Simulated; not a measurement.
# Scatterers in a linear Li chain, part 3 of 5

Which defect blocks the current most, and in which spin?

DFT PBE, plane waves, PAW; relaxation of a chain's period (the session's first sound run).

So far, absolute moment (μB): step 4 (relaxation of the scattering region, 13 atoms, spin …) 13.9.

### Step 5. The open system, 13 atoms, spin collinear

This step: DFT PBE, plane waves, PAW; transmission of a junction in a chain.

The cell is now read as a scatterer between two semi-infinite leads, named by two sites one period apart. The scattering states in its self-consistent potential are matched to the leads' states at each energy. One point across is taken, as for a wire in vacuum.

The input, input.yaml:

```yaml
crystal:
  lattice:
    - [7.5, 0.0, 0.0]
    - [0.0, 7.5, 0.0]
    - [0.0, 0.0, 39.9763893765]
  atoms:
    - { symbol: Li, position: [0.5, 0.5, 0.0] }
    - { symbol: Li, position: [0.5, 0.5, 0.075329829] }
    - { symbol: Li, position: [0.5, 0.5, 0.150659658] }
    - { symbol: Li, position: [0.5, 0.5, 0.225989486] }
    - { symbol: Li, position: [0.5, 0.5, 0.31720409] }
    - { symbol: Re, position: [0.5, 0.5, 0.3901615863], spin: 3.34 }
    - { symbol: Li, position: [0.5, 0.5, 0.4625370111] }
    - { symbol: Re, position: [0.5, 0.5, 0.5351946342], spin: -3.22 }
    - { symbol: Li, position: [0.5, 0.5, 0.6066984383], spin: -0.06 }
    - { symbol: Li, position: [0.5, 0.5, 0.698680685] }
    - { symbol: Li, position: [0.5, 0.5, 0.774010514] }
    - { symbol: Li, position: [0.5, 0.5, 0.849340342] }
    - { symbol: Li, position: [0.5, 0.5, 0.924670171] }
magnetization:
  spin_polarized: true
kpoints:
  mp_grid: { grid: [1, 1, 4] }
scf:
  occupations: { method: fermi_dirac, width: 0.05 }
hamiltonian:
  xc: pbe
output:
  transmission:
    e_range: [-2, 2]
    de: 0.035
    kmesh: [1, 1]
    reduced_basis: true
    leads: [[12, 0]]
  dos: { projected: true, e_range: [-4, 3] }
  write_potential: true
  write_density: true
  volumetric_format: npy
  elf: true
```

Launch:

```sh
dft run input.yaml --threads 4 --pin off --max-ram 8192MiB --backend cpu --events-out ev --progress --plain --runs-dir out
```

Numbers of over 12 decimals in the logs are rounded to 6 here.

Log:

```text
[...]
Crystal: 13 atoms, lattice volume = 2248.672 Å³
Basis set: ecut = 420 eV, 44037 PW (Γ)
Bands: 48, of which v1, the nominal top of the filled ones, is band 32 counted from 1 (31 counted from 0)
Symmetry: 8 space group operations
[...]
k-points: 3 of 4 (time reversal used)
[...]
Starting moments: Σ|m| = 6.62 μB on 3 of 13 sites
[...]
SCF iter   1: F=—  HF=-23962.375686 eV  |F-HF|=—  |Δ(HF+E_count)|=         —  Δρ=6.74e-3 (↑6.50e-3 ↓6.74e-3)  dr2=7.37e0  dr2_m=5.28e-1  M=0.002 μB ∫|m|=9.033 μB  β_m=0.30  ethr=3.10e-3  ⟨swp⟩=14.5  Hψ=1776  notcnv=0  defer=8
[...]
SCF iter  56: F=—  HF=-23963.408139 eV  |F-HF|=—  |Δ(HF+E_count)|=   2.02e-3  Δρ=6.90e-5 (↑6.46e-5 ↓6.90e-5)  dr2=2.91e-4  dr2_m=8.73e-5  M=-0.014 μB ∫|m|=12.294 μB  ethr=4.87e-7  ⟨swp⟩=20.7  Hψ=1998  notcnv=0
[...]
iteration 56: the SCF's residuals had fallen too slowly under its mixing. It goes on by minimising its free energy, and can end on another state than longer mixing would; under `scf.algorithm: density_mixing` no SCF does so, but by `scf.convergence.dm_fallback`
SCF iter  57: F=—  HF=-23963.568337 eV  |F-HF|=—  |Δ(HF+E_count)|=   1.60e-1  Δρ=3.29e-3 (↑3.29e-3 ↓1.17e-3)  dr2=2.37e0  dr2_m=5.91e-2  M=-0.775 μB ∫|m|=13.187 μB  ethr=4.62e-7  ⟨swp⟩=29.5  Hψ=2721  notcnv=0
[...]
SCF iter  65: F=-23963.601820 eV  HF=-23963.601820 eV  |F-HF|=4.63e-9  |Δ(HF+E_count)|=  2.18e-11  Δρ=1.67e-7 (↑1.67e-7 ↓1.26e-7)  dr2=5.06e-9  dr2_m=1.90e-10  M=-0.411 μB ∫|m|=13.853 μB  ethr=7.87e-12  ⟨swp⟩=1.3  Hψ=699  notcnv=0
SCF 1 converged in 65 iterations: F = -23963.601820 eV  dr2 = 5.06e-9
[...]
transmission: 100 of 600 steps passed
transmission: 150 of 600 steps passed
[...]
transmission: 600 of 600 steps passed
WARN: The input density's exchange-correlation potential varies sharply where the density is thin. Do not read a vacuum level from v_tot or v_xc, or from such a field of the output density. On a cell that repeats whose density bears no net charge and no dipole along the vacuum's axis use v_es (v_loc + v_h of the components); under efield.dipole_correction with no amplitude use v_es + v_field, which holds any external [...]
SCF converged after 65 iterations
Magnetization: -0.4112 μB (31.2944 up, 31.7056 down)
Absolute magnetization: 13.8692 μB (∫|ρ↑−ρ↓|, with the PAW one-centre terms)
[...]
Per-site moments (μB) at R_I (Å): [(0.00405178, 1.242209), (-0.00417799, 1.242209), (-0.000197271, 1.242208), (0.018634, 1.242208), (-0.040549, 1.203088), (3.342179, 1.193490), (0.022210, 1.193490), (-3.216264, 1.179116), (-0.058926, 1.179116), (0.029781, 1.242209), (-0.00718853, 1.242208), (0.00479279, 1.242208), (-0.00459514, 1.242209)]
Free energy (F): -23963.601820 eV
[...]
Internal energy: -23963.510989 eV  (E = F + TS)
E sigma→0 (E₀):  -23963.556404 eV
Entropy (-TS):   -0.090832 eV (-6.987 meV/atom)
Fermi energy:    -2.256797 eV
[...]
--- Band table (eV; the first three rows and the last of 6) ---
  k-point 0 ↑: bands = [... 28 lower, -3.0132, -2.8808, -2.3326, -2.2530, -1.8733, -1.7467, -1.7467, -1.7289, ... 12 higher]
  k-point 1 ↑: bands = [... 28 lower, -3.0128, -2.8812, -2.3326, -2.2515, -1.8907, -1.7467, -1.7467, -1.6903, ... 12 higher]
  k-point 2 ↑: bands = [... 28 lower, -3.0123, -2.8816, -2.3326, -2.2501, -1.9043, -1.7467, -1.7467, -1.6748, ... 12 higher]
  k-point 2 ↓: bands = [... 28 lower, -2.9723, -2.8808, -2.6997, -2.2992, -2.0034, -1.7504, -1.7504, -1.6977, ... 12 higher]
--- Transmission ---
  basis      : 497 plane waves across, 50 finite elements along
  points     : 1, standing for a mesh of 1 x 1
[...]
crystal 0  : Li1, at the sites [12, 0], period 3.0114 Å, over 24.09 Å; its Hamiltonian steps by up to 61.9 meV: too much for a lead, lay more layers or, if its atoms are ordered, name the step of that order
[...]
filled         : 95.7 meV over the level at which it is neutral
    channels       : 1.000000e0 up, 1.000000e0 down
[...]
junction   : crystal 0 to crystal 0, -1.51 to 35.46 Å
    transmission   : 1.604099e-2 up, 1.039071e-4 down
    error estimate : 2.935593e-6 up, 4.013260e-9 down from the reduction of the transverse basis, at the most 1.969638e-4 at 1.185000 eV
    conductance    : 2.8483e12 S/m² at 300 K (2.8487e12 on every other energy)
    error estimate : 0.0 % from the energy spacing and 0.0 % from band edges of the leads and from resonances (wavevectors taken as independent; lower de), 0.1 % from the reduction of the transverse basis, 51.9 % from the steps of its leads' Hamiltonians or their offsets (lay more layers), 91.6 % from the distance to neutral
    resistance     : 3.3668e-1 Ω µm² beyond half of each lead's own
```

Elapsed: 89 s, on 4 threads of AMD EPYC 9R45, shared host; peak memory 3 GiB; 5.5 min of CPU time.

This step gave:

```
energy at zero smearing                                       : -23963.5564 eV
total moment                                                  : -0.4112 μB
transmission at the energy nearest the Fermi level, spin up   : 0.01604
transmission at the energy nearest the Fermi level, spin down : 1.04e-4
channels at the energy nearest the Fermi level, spin up       : 1
channels at the energy nearest the Fermi level, spin down     : 1
step of the lead's Hamiltonian                                : 61.9 meV
conductance of the junction                                   : 0.02068 G₀
```

Transmission against energy, zero at the Fermi level:

```
energy (eV)  spin up  spin down
     -2.000        0          0
     -1.790        0          0
     -1.615        0          0
     -1.405        0          0
     -1.195        0          0
     -0.985        0          0
     -0.810   1.8e-5     2.7e-4
     -0.600   6.2e-6    0.00156
     -0.390   1.7e-6     5.3e-4
     -0.215   7.3e-6     5.0e-5
     -0.005   0.0160     1.0e-4
      0.205  0.00108    0.00469
      0.415    0.168     0.0181
      0.590   0.0509      0.391
      0.625   0.0842      0.895
      0.765    0.822      0.752
      0.800    0.745      0.827
      1.010    0.395      0.158
      1.185    0.926      0.309
      1.395        0          0
      1.605        0          0
      1.815   0.0260     0.0438
```

Open channels of the lead against energy, zero at the Fermi level:

```
energy (eV)  spin up  spin down
     -0.985        0          0
     -0.810        1          1
     -0.600        1          1
     -0.390        1          1
     -0.215        1          1
     -0.005        1          1
      0.205        1          1
      0.415        1          1
      0.590        1          1
      0.800        1          1
      1.010        1          1
      1.185        1          1
      1.395        0          0
      1.605        0          0
      1.815        2          2
```

Projected DOS an atom over height of the atomic layer and energy from the Fermi level. Layers: Li Li Li Li Li Re Li Re Li Li Li Li Li (hydrogen named only where alone); broadened by a Gaussian of 0.15 eV, since few k-points sample the long cell.

Values in states/eV, 22 rows by 13 columns, each cell a mean:
```
 0.2  0.3  0.3  0.2  0.3  0.1  0.3  0.1  0.1  0.3  0.2  0.2  0.2
 0.4  0.4  0.4  0.5  0.4  0.1  0.4  0.1  0.2  0.4  0.3  0.3  0.4
 0.6  0.5  0.6  0.7  0.5  1.8  0.4  1.9  0.3  0.4  0.5  0.5  0.6
 0.8  0.9  0.7  0.6  0.6  8.4  0.5  8.4  0.7  0.4  0.7  0.8  0.8
 0.5  0.5  0.4  0.3  0.7  5.2  0.8  5.0  1.3  0.7  0.6  0.6  0.5
 0.1  0.1  0.1  0.1  0.9  1.9  1.2  1.5  0.8  0.4  0.2  0.2  0.1
 0.0  0.0  0.1  0.2  0.7  2.0  0.7  2.2  0.3  0.0  0.0  0.0  0.0
 0.3  0.4  0.3  1.2  0.8  0.3  0.1  0.5  0.3  0.3  0.1  0.2  0.2
 1.2  1.2  1.4  1.5  0.5  0.1  0.1  0.1  0.9  1.3  0.7  0.9  1.1
 1.6  1.6  1.6  0.9  0.1  0.0  0.0  0.0  0.5  1.6  1.9  1.6  1.7
 0.6  0.5  0.4  0.1  0.0  0.0  0.0  0.0  0.1  0.6  1.0  0.9  0.7
 0.0  0.0  0.0  0.0  0.0  0.3  0.0  0.8  0.0  0.0  0.1  0.1  0.1
 0.0  0.0  0.0  0.0  0.1  2.9  0.1  3.9  0.0  0.0  0.0  0.0  0.0
 0.0  0.0  0.0  0.0  0.3  9.7  0.3 10.2  0.2  0.0  0.0  0.0  0.0
 0.0  0.0  0.0  0.0  0.2  9.0  0.3  7.3  0.3  0.0  0.0  0.0  0.0
 0.0  0.0  0.0  0.0  0.0  1.1  0.1  0.7  0.1  0.0  0.0  0.0  0.0
 0.0  0.0  0.0  0.0  0.0  0.0  0.0  0.0  0.0  0.0  0.0  0.0  0.0
 0.0  0.0  0.0  0.0  0.0  0.2  0.1  0.4  0.0  0.0  0.0  0.0  0.0
 0.0  0.0  0.0  0.0  0.2  1.7  0.3  1.9  0.2  0.0  0.0  0.0  0.0
 0.0  0.0  0.0  0.0  0.1  1.3  0.2  1.0  0.1  0.0  0.0  0.0  0.0
 0.0  0.0  0.0  0.0  0.0  0.1  0.0  0.0  0.0  0.0  0.0  0.0  0.0
 0.0  0.0  0.0  0.0  0.0  0.0  0.0  0.0  0.0  0.0  0.0  0.0  0.0
```
Columns: height of the atomic layer (Å) from 0 to 37.0 (not evenly spaced); rows upwards: energy from the Fermi level (eV) from -3.98 to 1.47.

Spin density in the ca plane at fractional y = 0.500, with atoms of Li and Re within 0.2 Å of it.

Values in e/Å³, 11 rows by 16 columns, each cell a mean:
```
 0.00  0.00  0.00  0.00  0.00  0.00  0.00  0.00  0.00  0.00  0.00  0.00  0.00  0.00  0.00  0.00
 0.00  0.00  0.00  0.00  0.00  0.00  0.00  0.00  0.00  0.00  0.00  0.00  0.00  0.00  0.00  0.00
 0.00  0.01  0.00  0.00 -0.01 -0.01  0.00  0.00  0.01  0.01  0.01  0.00  0.00  0.00 -0.01 -0.01
 0.01  0.02  0.01 -0.01 -0.01 -0.01 -0.01  0.00  0.04  0.15  0.08  0.01  0.00  0.00 -0.06 -0.15
 0.01  0.04  0.02 -0.01 -0.03 -0.03 -0.01  0.01  0.10  0.63  0.33  0.01  0.00  0.00 -0.19 -0.66
 0.01  0.04  0.02  0.00 -0.03 -0.03 -0.01  0.00  0.08  0.54  0.27  0.01  0.00  0.00 -0.13 -0.54
 0.01  0.03  0.02 -0.01 -0.02 -0.02 -0.01  0.01  0.09  0.52  0.27  0.01  0.00  0.00 -0.16 -0.54
 0.01  0.01  0.01  0.00 -0.01 -0.01  0.00  0.00  0.02  0.07  0.05  0.01  0.00  0.00 -0.03 -0.07
 0.00  0.00  0.00  0.00  0.00  0.00  0.00  0.00  0.00  0.01  0.00  0.00  0.00  0.00  0.00 -0.01
 0.00  0.00  0.00  0.00  0.00  0.00  0.00  0.00  0.00  0.00  0.00  0.00  0.00  0.00  0.00  0.00
 0.00  0.00  0.00  0.00  0.00  0.00  0.00  0.00  0.00  0.00  0.00  0.00  0.00  0.00  0.00  0.00
```
Columns run along c (16.0 Å, from fractional 0.15 to 0.55 of the cell), rows up along a (7.5 Å). Atoms in or near the plane, at fractional coordinates: Li at (0.23, 0.50), Li at (0.32, 0.50), Re at (0.39, 0.50), Li at (0.46, 0.50), Re at (0.54, 0.50).

Electrostatic potential energy in the ca plane at fractional y = 0.500, with atoms of Li and Re within 0.2 Å of it. With pseudopotentials it is smooth inside the atoms' cores, unlike the true potential.

Ten even steps from '0' (-43 eV) to '9' (1 eV), each cell a mean:
```
99999999999999999999999999999999999999999999
99999999999999999999999999999999999999999999
99999999999999999999999999999999999999999999
99999999999999999999999999999999999999999999
99999999999999999999999999999999999999999999
99999999999999999999999999999999999999999999
99999999999999999999999998788999999999999888
78899988788999998878899974236899987889987423
35899985347999998534799840002799853578984000
03789873026899997302689720000689730268972000
14799974137899997413689830001689841368972000
67899987668999998766899862014899876689986101
88999998889999999888999987668999988899998766
99999999999999999999999999899999999999999999
99999999999999999999999999999999999999999999
99999999999999999999999999999999999999999999
99999999999999999999999999999999999999999999
99999999999999999999999999999999999999999999
99999999999999999999999999999999999999999999
99999999999999999999999999999999999999999999
```
Columns run along c (16.0 Å, from fractional 0.15 to 0.55 of the cell; values clipped at the 3rd and 97th percentile), rows up along a (7.5 Å). Atoms in or near the plane, at fractional coordinates: Li at (0.23, 0.50), Li at (0.32, 0.50), Re at (0.39, 0.50), Li at (0.46, 0.50), Re at (0.54, 0.50).

Valence density in the ca plane at fractional y = 0.500, with atoms of Li and Re within 0.2 Å of it. It is the smooth field of the valence electrons, not physical close to the nuclei.

Ten steps, logarithmic in the rise over the least value, from '0' (0.0 e/Å³) to '9' (7.5 e/Å³), each cell a mean:
```
00000000000000000000000000000000000000000000
00000000000000000000000000000000000000000000
00000000000000000000000000000000000000000000
00000000000000000000000000000000000000000000
00000000000000000000000000000000000000000000
00000000000000000000000011111000000000001111
00000000000000000000001123332110000000112333
10000000110000000011011235664321101101124566
64111114651000000465112368987421146511236898
97211117983000001798312479998532279831247999
86111116872000001687212469997532168721247999
31111111320000000132112347875321113211235787
00000000000000000000001224543211000000123454
00000000000000000000000112221100000000011222
00000000000000000000000001110000000000000111
00000000000000000000000000000000000000000000
00000000000000000000000000000000000000000000
00000000000000000000000000000000000000000000
00000000000000000000000000000000000000000000
00000000000000000000000000000000000000000000
```
Columns run along c (16.0 Å, from fractional 0.15 to 0.55 of the cell), rows up along a (7.5 Å). Atoms in or near the plane, at fractional coordinates: Li at (0.23, 0.50), Li at (0.32, 0.50), Re at (0.39, 0.50), Li at (0.46, 0.50), Re at (0.54, 0.50).

By hand: the program gives 2.8483 × 10^12 S/m² over the cell's cross-section of 56.25 Å² = 5.625 × 10^-19 m², so one cell conducts 1.602 × 10^-6 S. Divided by G0 = 2e²/h = 7.748 × 10^-5 S this is 0.0207 G0, a resistance of 624 kΩ.

The conductance is 0.0207 G₀, with 1 spin-up and 1 spin-down channels open in the lead; the transmission at the nearest energy alone would give 0.00807 G₀, so T(E) varies within the thermal window. The lead's Hamiltonian steps by 61.9 meV, which the program calls too much for a lead. The largest term of the program's error estimate is 92 %.

[end of part 3 of 5]

[Logs are printed without paths, hosts, clocks, repeated set-up lines and the standing remarks that a program may print on its own settings, such as how far it seeks lower states.]

[Hosts, paths, dates, database ids (printed as entryN), source tags and the programs' standing remarks are cut or masked in the printed files.]
